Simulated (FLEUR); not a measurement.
# FeSb: parallel and opposed starts

Wanted: the moments of FeSb and the energy of each order that was tried.

Main program and level: FLEUR MaX-R8.1; PBEsol; all-electron FLAPW, Dirac cores, scalar-relativistic bands.

The database entry behind the starting cell differs from later determinations by our own check (0.1 to 0.3 % short, probably kX units), so it need not match the best structure at ambient conditions.

### 1. The structure

The structure is hexagonal, space group P6_3/mmc (No. 194). Conventional cell: a = 4.060 Å, b = 4.060 Å, c = 5.130 Å, α = 90.00°, β = 90.00°, γ = 120.00°. Fe has 2 Fe at 2.56 Å and 6 Sb at 2.67 Å nearest. Nearest to Sb lie 6 Fe at 2.67 Å. Farther neighbours are not listed.

### 2. Order 1, typed as ferro ++

The parallel start is the test of whether parallel moments hold.

inpgen writes inp.xml from crystal.txt; cutoffs, mixing, functional, smearing and local orbitals are then set in the file. The k list default-1 (kpts.xml, not shown) is a Γ-centred 8×8×8 mesh; where the ranks do not divide the number of points, some are split in two of half the weight.

File inp.xml:

```
<?xml version="1.0" encoding="UTF-8" standalone="no"?>
<fleurInput fleurInputVersion="0.39">
   <comment>
      FeSb
   </comment>
   <calculationSetup>
      <cutoffs Kmax="3.6" Gmax="10.8" GmaxXC="10.8" numbands="0"/>
      <scfLoop itmax="90" minDistance="0.00002" maxIterBroyd="15" imix="Anderson" alpha="0.05" precondParam="0.0" spinf="2.0" sdNocoIR="T"/>
      <coreElectrons ctail="T" frcor="F" kcrel="1" coretail_lmax="0"/>
      <xcFunctional name="PBEs" relativisticCorrections="F"/>
      <magnetism jspins="2"/>
      <soc l_soc="F" theta="0.0" phi="0.0" spav="F"/>
      <expertModes spex="0" secvar="F"/>
      <geometryOptimization l_f="F" forcealpha="1.0" forcemix="BFGS" epsdisp="0.00001" epsforce="0.00001"/>
      <ldaU l_linMix="F" mixParam="0.05" spinf="1.0"/>
   </calculationSetup>
   <cell>
      <bzIntegration valenceElectrons="62.0" mode="hist" fermiSmearingEnergy="0.00183747">
         <kPointListSelection listName="default-1"/>
         <xi:include xmlns:xi="http://www.w3.org/2001/XInclude" href="kpts.xml"> </xi:include>
      </bzIntegration>
      <xi:include xmlns:xi="http://www.w3.org/2001/XInclude" href="sym.xml"> </xi:include>
      <bulkLattice scale="1.0">
         <bravaisMatrix>
            <row-1>    7.6722880659137935     0.0000000000000000     0.0000000000000000</row-1>
            <row-2>   -3.8361440329568968     6.6443963702294768     0.0000000000000000</row-2>
            <row-3>    0.0000000000000000     0.0000000000000000     9.6942950191980000</row-3>
         </bravaisMatrix>
      </bulkLattice>
   </cell>
   <atomSpecies>
      <species name="Iron (Fe) 2.800" element="Fe" atomicNumber="26">
         <mtSphere radius="2.36" gridPoints="781" logIncrement="0.016"/>
         <atomicCutoffs lmax="8" lnonsphr="6"/>
         <electronConfig flipSpins="F">
            <coreConfig>(1s1/2) (2s1/2) (2p1/2) (2p3/2)</coreConfig>
            <valenceConfig>(3s1/2) (3p1/2) (3p3/2) (4s1/2) (3d3/2) (3d5/2)</valenceConfig>
            <stateOccupation state="(3d3/2)" spinUp="1.4" spinDown="1.0"/>
            <stateOccupation state="(3d5/2)" spinUp="3.0" spinDown="0.6"/>
         </electronConfig>
         <energyParameters s="4" p="4" d="3" f="4"/>
         <lo type="SCLO" l="0" n="3" eDeriv="0"/>
         <lo type="SCLO" l="1" n="3" eDeriv="0"/>
      </species>
      <species name="Antimony (Sb)" element="Sb" atomicNumber="51">
         <mtSphere radius="2.56" gridPoints="847" logIncrement="0.015"/>
         <atomicCutoffs lmax="10" lnonsphr="8"/>
         <electronConfig flipSpins="F">
            <coreConfig>(1s1/2) (2s1/2) (2p1/2) (2p3/2) (3s1/2) (3p1/2) (3p3/2) (4s1/2) (3d3/2) (3d5/2) (4p1/2) (4p3/2)</coreConfig>
            <valenceConfig>(5s1/2) (4d3/2) (4d5/2) (5p1/2) (5p3/2)</valenceConfig>
            <stateOccupation state="(5p1/2)" spinUp="0.500000" spinDown="0.500000"/>
            <stateOccupation state="(5p3/2)" spinUp="1.000000" spinDown="1.000000"/>
         </electronConfig>
         <energyParameters s="5" p="5" d="5" f="4"/>
         <lo type="SCLO" l="2" n="4" eDeriv="0"/>
      </species>
   </atomSpecies>
   <atomGroups>
      <atomGroup species="Iron (Fe) 2.800">
         <relPos label="                   1">.0000000000 .0000000000 .0000000000</relPos>
         <relPos label="                   2">.0000000000 .0000000000 1.000/2.000</relPos>
         <force calculate="T" relaxXYZ="TTT"/>
      </atomGroup>
      <atomGroup species="Antimony (Sb)">
         <relPos label="                   3">1.000/3.000 -1.000/3.000 1.000/4.000</relPos>
         <relPos label="                   4">-1.000/3.000 1.000/3.000 -1.000/4.000</relPos>
         <force calculate="T" relaxXYZ="TTT"/>
      </atomGroup>
   </atomGroups>
   <output dos="F" band="F" slice="F">
      <bandDOS minEnergy="-.5*Htr" maxEnergy="0.5*Htr" sigma="0.015" storeEVData="T"/>
      <plotting iplot="0" polar="F">
         <plot TwoD="T" vec1="  1.0  0.0  0.0" vec2="  0.0  1.0  0.0" vec3="  0.0  0.0  1.0" zero="  0.0  0.0  0.0" file="plot"/>
      </plotting>
      <moessbauerParams electricFieldGradient="F" isomerShift="T" coreHyperfine="T" valenceHyperfine="T"/>
   </output>
</fleurInput>
```

File crystal.txt:

```
FeSb
&input film=F cartesian=F /
4.06000000002  0.00000000000  0.00000000000
-2.03000000001  3.51606313938  0.00000000000
0.00000000000  0.00000000000  5.13000000000
1.8897261246
1.0 1.0 1.0

4
26 0.00000000000  0.00000000000  0.00000000000 : 2.800
26 0.00000000000  0.00000000000  0.50000000000 : 2.800
51 0.33333333333  0.66666666667  0.25000000000
51 0.66666666667  0.33333333333  0.75000000000

&kpt div1=8 div2=8 div3=8 gamma=T /
```

Launch:

```bash
> OMP_NUM_THREADS=1 inpgen -f crystal.txt > inpgen.log  # inp.xml is then edited as shown
> OMP_NUM_THREADS=1 mpirun -n 4 fleur_MPI > fleur.log
```

Log:

```text
Welcome to FLEUR        (www.flapw.de)
      MaX-Release 8.1          (www.max-centre.eu)

 ========== k-point set info ==========
 Selected k-point list: default-1
 k-point list type: mesh
 0 x 0 x 0
 Number of k points: 52

 ------------Calculation Setup---------------------------
 Number of MPI-tasks      :            4
 Number of PE/node        :            4
 Number of OMP-threads    :            1
 k-points in parallel     :            4
 pe's per k-point         :            1
 No of k-point loops      :           13
 Eigenvalue solver        :       lapack
 Number of basis functions:          447
 Approximate size of matrices (H+S) per k-point:         0.003 GB
 --------------------------------------------------------
 [... lines of the core solver left out ...]
 Iteration:     1   Distance:      16.87468925 me/bohr^3
 [... lines of the core solver left out ...]
 Iteration:     2   Distance:      13.16245706 me/bohr^3
 [... lines of the core solver left out ...]
 Iteration:     3   Distance:       9.65906968 me/bohr^3
 [... lines of the core solver left out ...]
[... rest left out ...]

--- out.xml (last complete iteration) ---
<iteration numberForCurrentRun="   29" overallNumber="   29">
         <energyParameters units="Htr">
            <atomicEP atomType="1" spin="1" branch="4s" branchLowest="-2.87" branchHighest="1.70" value="0.1805495893"/>
            <atomicEP atomType="1" spin="1" branch="4p" branchLowest="-1.62" branchHighest="2.26" value="0.3134310822"/>
            <atomicEP atomType="1" spin="1" branch="3d" branchLowest="-9.99" branchHighest="0.39" value="0.2624299684"/>
            <atomicEP atomType="1" spin="1" branch="4f" branchLowest="-9.99" branchHighest="3.35" value="0.6266245448"/>
            <loAtomicEP atomType="1" spin="1" branch="3s" branchLowest="-29.50" branchHighest="-2.87" value="-2.8744835019"/>
            <loAtomicEP atomType="1" spin="1" branch="3p" branchLowest="-25.05" branchHighest="-1.62" value="-1.6332425935"/>
            <atomicEP atomType="2" spin="1" branch="5s" branchLowest="-4.95" branchHighest="0.66" value="-0.0337991216"/>
            <atomicEP atomType="2" spin="1" branch="5p" branchLowest="-3.23" branchHighest="1.31" value="0.2088097703"/>
            <atomicEP atomType="2" spin="1" branch="5d" branchLowest="-0.70" branchHighest="2.48" value="0.4223435610"/>
            <atomicEP atomType="2" spin="1" branch="4f" branchLowest="-9.99" branchHighest="1.79" value="0.5736455931"/>
            <loAtomicEP atomType="2" spin="1" branch="4d" branchLowest="-18.43" branchHighest="-0.70" value="-0.7238309428"/>
            <atomicEP atomType="1" spin="2" branch="4s" branchLowest="-2.80" branchHighest="1.75" value="0.1892330638"/>
            <atomicEP atomType="1" spin="2" branch="4p" branchLowest="-1.55" branchHighest="2.30" value="0.3189464934"/>
            <atomicEP atomType="1" spin="2" branch="3d" branchLowest="-9.99" branchHighest="0.45" value="0.3104173806"/>
            <atomicEP atomType="1" spin="2" branch="4f" branchLowest="-9.99" branchHighest="3.39" value="0.6297095468"/>
            <loAtomicEP atomType="1" spin="2" branch="3s" branchLowest="-29.47" branchHighest="-2.80" value="-2.8087926724"/>
            <loAtomicEP atomType="1" spin="2" branch="3p" branchLowest="-25.03" branchHighest="-1.55" value="-1.5690586196"/>
            <atomicEP atomType="2" spin="2" branch="5s" branchLowest="-4.95" branchHighest="0.66" value="-0.0388060095"/>
            <atomicEP atomType="2" spin="2" branch="5p" branchLowest="-3.23" branchHighest="1.31" value="0.2029598683"/>
            <atomicEP atomType="2" spin="2" branch="5d" branchLowest="-0.70" branchHighest="2.47" value="0.4161883499"/>
            <atomicEP atomType="2" spin="2" branch="4f" branchLowest="-9.99" branchHighest="1.79" value="0.5674337924"/>
            <loAtomicEP atomType="2" spin="2" branch="4d" branchLowest="-18.43" branchHighest="-0.70" value="-0.7245232413"/>
         </energyParameters>
         <bandgap value="0.0038017032" units="eV"/>
         <sumValenceSingleParticleEnergies value="-39.7461207252" units="Htr"/>
         <FermiEnergy value="0.3324649704" units="Htr"/>
         <valenceDensity>
            <mtCharges spin="1">
               <mtCharge atomType="1" total="8.3461237" s="1.1888142" p="3.1857909" d="3.9604684" f="0.0089251"/>
               <mtCharge atomType="2" total="6.4486928" s="0.6461046" p="0.7463145" d="5.0317807" f="0.0192732"/>
            </mtCharges>
            <mtCharges spin="2">
               <mtCharge atomType="1" total="6.7189315" s="1.1764503" p="3.1790299" d="2.3527438" f="0.0087826"/>
               <mtCharge atomType="2" total="6.5344728" s="0.6475668" p="0.8340974" d="5.0327897" f="0.0161720"/>
            </mtCharges>
            <spinDependentCharge spin="1" total="32.4989048" interstitial="2.9092719" mtSpheres="29.5896329"/>
            <spinDependentCharge spin="2" total="29.5010952" interstitial="2.9942866" mtSpheres="26.5068086"/>
            <totalCharge value="62.0000000000"/>
         </valenceDensity>
         <allElectronCharges>
            <spinDependentCharge spin="1" total="78.4989088" interstitial="2.9102346" mtSpheres="75.5886743"/>
            <spinDependentCharge spin="2" total="75.5010911" interstitial="2.9952549" mtSpheres="72.5058362"/>
            <totalCharge value="153.9999999682"/>
         </allElectronCharges>
         <magneticMomentsInMTSpheres units="muBohr">
            <globalMagMoment atomType="1" vec="0.00000   0.00000   1.62720"/>
            <localMagMoment atomType="1" vec="0.00000   0.00000   1.62720"/>
            <globalMagMoment atomType="2" vec="0.00000   0.00000  -0.08578"/>
            <localMagMoment atomType="2" vec="0.00000   0.00000  -0.08578"/>
         </magneticMomentsInMTSpheres>
         <moessbauerParams unitsHFF="kG" unitsIS="e/bohr^3" unitsEFG="Htr/bohr^2">
            <coreHyperfineField atomType="1" hffTotal="-393.62485" isTotal="14928.02173">
               <shell n="1" l="0" hff="-7.32982" isomerShift="13641.29337"/>
               <shell n="2" l="0" hff="-387.38313" isomerShift="1279.72358"/>
               <shell n="2" l="1" hff="1.08810" isomerShift="7.00478"/>
            </coreHyperfineField>
            <coreHyperfineField atomType="2" hffTotal="-0.18533" isTotal="212362.73647">
               <shell n="1" l="0" hff="4.37201" isomerShift="184702.48245"/>
               <shell n="2" l="0" hff="-1.43445" isomerShift="21815.11320"/>
               <shell n="2" l="1" hff="0.08237" isomerShift="549.65375"/>
               <shell n="3" l="0" hff="-0.49633" isomerShift="4273.49274"/>
               <shell n="3" l="1" hff="0.02637" isomerShift="116.55837"/>
               <shell n="4" l="0" hff="-2.97488" isomerShift="883.13081"/>
               <shell n="3" l="2" hff="0.00153" isomerShift="0.00002"/>
               <shell n="4" l="1" hff="0.23804" isomerShift="22.30513"/>
            </coreHyperfineField>
            <isomerShift atomType="1" nucleusRadius="0.0000903" averageDensity="15118.98529"/>
            <isomerShift atomType="2" nucleusRadius="0.0001171" averageDensity="212450.25088"/>
         </moessbauerParams>
         <totalEnergy value="   -15504.9452077546" units="Htr">
            <sumOfEigenvalues value="    -9308.7316391550">
               <coreElectrons value="-9268.9855184298"/>
               <valenceElectrons value="-39.7461207252"/>
            </sumOfEigenvalues>
            <densityCoulombPotentialIntegral value="-24977.5221825151"/>
            <densityEffectivePotentialIntegral value="-25562.5748696621"/>
            <chargeDenXCDenIntegral value="-445.3762044417"/>
            <FockExchangeEnergyValence value="0.0000000000"/>
            <FockExchangeEnergyCore value="0.0000000000"/>
            <atomTypeDependentContributions atomType="1">
               <electronNucleiInteractionDifferentMTs value="3040.7651573534"/>
               <MadelungTerm value="-18.3181745669"/>
            </atomTypeDependentContributions>
            <atomTypeDependentContributions atomType="2">
               <electronNucleiInteractionDifferentMTs value="15711.5133271412"/>
               <MadelungTerm value="-54.0544835009"/>
            </atomTypeDependentContributions>
            <tkbTimesEntropy value="0.0014637582"/>
            <freeEnergy value="-15504.9466715127"/>
            <extrapolationTo0K value="-15504.9459396336"/>
         </totalEnergy>
         <densityConvergence units="me/bohr^3">
            <chargeDensity spin="1" distance="0.0000131312"/>
            <chargeDensity spin="2" distance="0.0000094395"/>
            <overallChargeDensity distance="0.0000115346"/>
            <spinDensity distance="0.0000197488"/>
         </densityConvergence>
      </iteration>
```

Wall time 61 s (4 MPI ranks of Arm Neoverse V2, shared host); peak memory 0.27 GiB.

Spin moment in the muffin-tin sphere by atom:

| atom | spin moment in the muffin-tin sphere (μB) |
| --- | --- |
| Fe1 | 1.63 |
| Fe2 | 1.63 |
| Sb3 | -0.09 |
| Sb4 | -0.09 |

Numbers from this step:

| Property | Result |
| --- | --- |
| free energy | -421911.0926 eV |
| program's band gap on this mesh (in a metal only a level spacing) | 0.003802 eV |
| magnetization | 2.998 μB |
| final state | ferromagnetic, with opposed induced moments |

After 29 cycles the largest moment stands at 1.63 μB.

### 3. Order 2, typed as antiferro +-

Reversing part of the moments tests the sign of the couplings between them.

inp.xml, as its differences from that of step 2:

```diff
@@ -44,2 +44,15 @@
       </species>
+      <species name="Iron (Fe) -2.800" element="Fe" atomicNumber="26">
+         <mtSphere radius="2.36" gridPoints="781" logIncrement="0.016"/>
+         <atomicCutoffs lmax="8" lnonsphr="6"/>
+         <electronConfig flipSpins="F">
+            <coreConfig>(1s1/2) (2s1/2) (2p1/2) (2p3/2)</coreConfig>
+            <valenceConfig>(3s1/2) (3p1/2) (3p3/2) (4s1/2) (3d3/2) (3d5/2)</valenceConfig>
+            <stateOccupation state="(3d3/2)" spinUp="1.0" spinDown="1.4"/>
+            <stateOccupation state="(3d5/2)" spinUp="0.6" spinDown="3.0"/>
+         </electronConfig>
+         <energyParameters s="4" p="4" d="3" f="4"/>
+         <lo type="SCLO" l="0" n="3" eDeriv="0"/>
+         <lo type="SCLO" l="1" n="3" eDeriv="0"/>
+      </species>
       <species name="Antimony (Sb)" element="Sb" atomicNumber="51">
@@ -60,2 +73,5 @@
          <relPos label="                   1">.0000000000 .0000000000 .0000000000</relPos>
+         <force calculate="T" relaxXYZ="TTT"/>
+      </atomGroup>
+      <atomGroup species="Iron (Fe) -2.800">
          <relPos label="                   2">.0000000000 .0000000000 1.000/2.000</relPos>
```

crystal.txt, as its differences from that of step 2:

```diff
@@ -10,3 +10,3 @@
 26 0.00000000000  0.00000000000  0.00000000000 : 2.800
-26 0.00000000000  0.00000000000  0.50000000000 : 2.800
+26 0.00000000000  0.00000000000  0.50000000000 : -2.800
 51 0.33333333333  0.66666666667  0.25000000000
```

Log:

```text
[banner, memory and clock lines left out]
Welcome to FLEUR        (www.flapw.de)
      MaX-Release 8.1          (www.max-centre.eu)

 ========== k-point set info ==========
 Selected k-point list: default-1
 k-point list type: mesh
 0 x 0 x 0
 Number of k points: 68

 ------------Calculation Setup---------------------------
 Number of PE/node        :            4
 Number of OMP-threads    :            1
 k-points in parallel     :            4
 pe's per k-point         :            1
 No of k-point loops      :           17
 Eigenvalue solver        :       lapack
 Number of basis functions:          447
 Approximate size of matrices (H+S) per k-point:         0.003 GB
 [... lines of the core solver left out ...]
 Iteration:     1   Distance:      19.14303868 me/bohr^3
 [... lines of the core solver left out ...]
 Iteration:     2   Distance:      15.38484448 me/bohr^3
 [... lines of the core solver left out ...]
 Iteration:     3   Distance:      11.36195845 me/bohr^3
 [... lines of the core solver left out ...]
 Iteration:     4   Distance:       9.47893617 me/bohr^3
 [... lines of the core solver left out ...]
 Iteration:     5   Distance:       5.55071051 me/bohr^3
 [... lines of the core solver left out ...]
[... rest left out ...]

--- out.xml (last complete iteration) ---
<iteration numberForCurrentRun="   80" overallNumber="   80">
         [... left out ...]
         <bandgap value="0.0018108740" units="eV"/>
         <sumValenceSingleParticleEnergies value="-39.7022470961" units="Htr"/>
         <FermiEnergy value="0.3313964828" units="Htr"/>
         <valenceDensity>
            <mtCharges spin="1">
               <mtCharge atomType="1" total="8.0933714" s="1.1886688" p="3.1901760" d="3.7039321" f="0.0087344"/>
               <mtCharge atomType="2" total="6.9812411" s="1.1764007" p="3.1701160" d="2.6234126" f="0.0091030"/>
               <mtCharge atomType="3" total="6.4886392" s="0.6464322" p="0.7856873" d="5.0340920" f="0.0178886"/>
            </mtCharges>
            <mtCharges spin="2">
               <mtCharge atomType="1" total="6.9812430" s="1.1764006" p="3.1701159" d="2.6234146" f="0.0091030"/>
               <mtCharge atomType="2" total="8.0933729" s="1.1886689" p="3.1901760" d="3.7039334" f="0.0087344"/>
               <mtCharge atomType="3" total="6.4886391" s="0.6464322" p="0.7856872" d="5.0340920" f="0.0178886"/>
            </mtCharges>
            <spinDependentCharge spin="1" total="30.9999984" interstitial="2.9481075" mtSpheres="28.0518909"/>
            <spinDependentCharge spin="2" total="31.0000016" interstitial="2.9481075" mtSpheres="28.0518941"/>
            <totalCharge value="62.0000000000"/>
         </valenceDensity>
         [... left out ...]
         <magneticMomentsInMTSpheres units="muBohr">
            <globalMagMoment atomType="1" vec="0.00000   0.00000   1.11213"/>
            <localMagMoment atomType="1" vec="0.00000   0.00000   1.11213"/>
            <globalMagMoment atomType="2" vec="0.00000   0.00000  -1.11214"/>
            <localMagMoment atomType="2" vec="0.00000   0.00000  -1.11214"/>
            <globalMagMoment atomType="3" vec="0.00000   0.00000   0.00000"/>
            <localMagMoment atomType="3" vec="0.00000   0.00000   0.00000"/>
         </magneticMomentsInMTSpheres>
         [... left out ...]
         <totalEnergy value="   -15504.9333256313" units="Htr">
            <sumOfEigenvalues value="    -9308.7501056937">
               <coreElectrons value="-9269.0478585976"/>
               <valenceElectrons value="-39.7022470961"/>
            </sumOfEigenvalues>
            <densityCoulombPotentialIntegral value="-24977.5079523312"/>
            <densityEffectivePotentialIntegral value="-25562.5186424498"/>
            <chargeDenXCDenIntegral value="-445.3447218622"/>
            <FockExchangeEnergyValence value="0.0000000000"/>
            <FockExchangeEnergyCore value="0.0000000000"/>
         [... left out ...]
            <tkbTimesEntropy value="0.0020020886"/>
            <freeEnergy value="-15504.9353277199"/>
            <extrapolationTo0K value="-15504.9343266756"/>
         </totalEnergy>
         <densityConvergence units="me/bohr^3">
            <chargeDensity spin="1" distance="0.0000104956"/>
            <chargeDensity spin="2" distance="0.0000143316"/>
            <overallChargeDensity distance="0.0000189027"/>
            <spinDensity distance="0.0000165466"/>
         </densityConvergence>
      </iteration>
```

The job ended after 3.7 min (4 MPI ranks; peak memory 0.36 GiB; 15 min of CPU time).

Spin moment in the muffin-tin sphere by atom:

| atom | spin moment in the muffin-tin sphere (μB) |
| --- | --- |
| Fe1 | 1.11 |
| Fe2 | -1.11 |
| Sb3 | 0.00 |
| Sb4 | 0.00 |

This step gave:

```yaml
free_energy: -421910.7839 eV
program_s_band_gap_on_this_mesh_in_a_metal_only_a_level_spacing: 0.001811 eV
magnetization: 0 μB
final_state: antiferromagnetic
```

It lies 154 meV a seeded atom over the first start, and its largest moment is 1.11 μB against 1.63 μB.

[end of part 1 of 2]

[Logs and program files are shortened in this print: banners, set-up blocks, solver, clock and traceback lines can be left out without a mark of their own.]

[Logs are printed without paths, hosts, clocks, repeated set-up lines and the standing remarks that a program may print on its own settings, such as how far it seeks lower states.]

[Hosts, paths, dates, database ids (printed as entryN), source tags and the programs' standing remarks are cut or masked in the printed files.]

[Where a cell is said to come from a database of computed structures, the database is the Materials Project.]
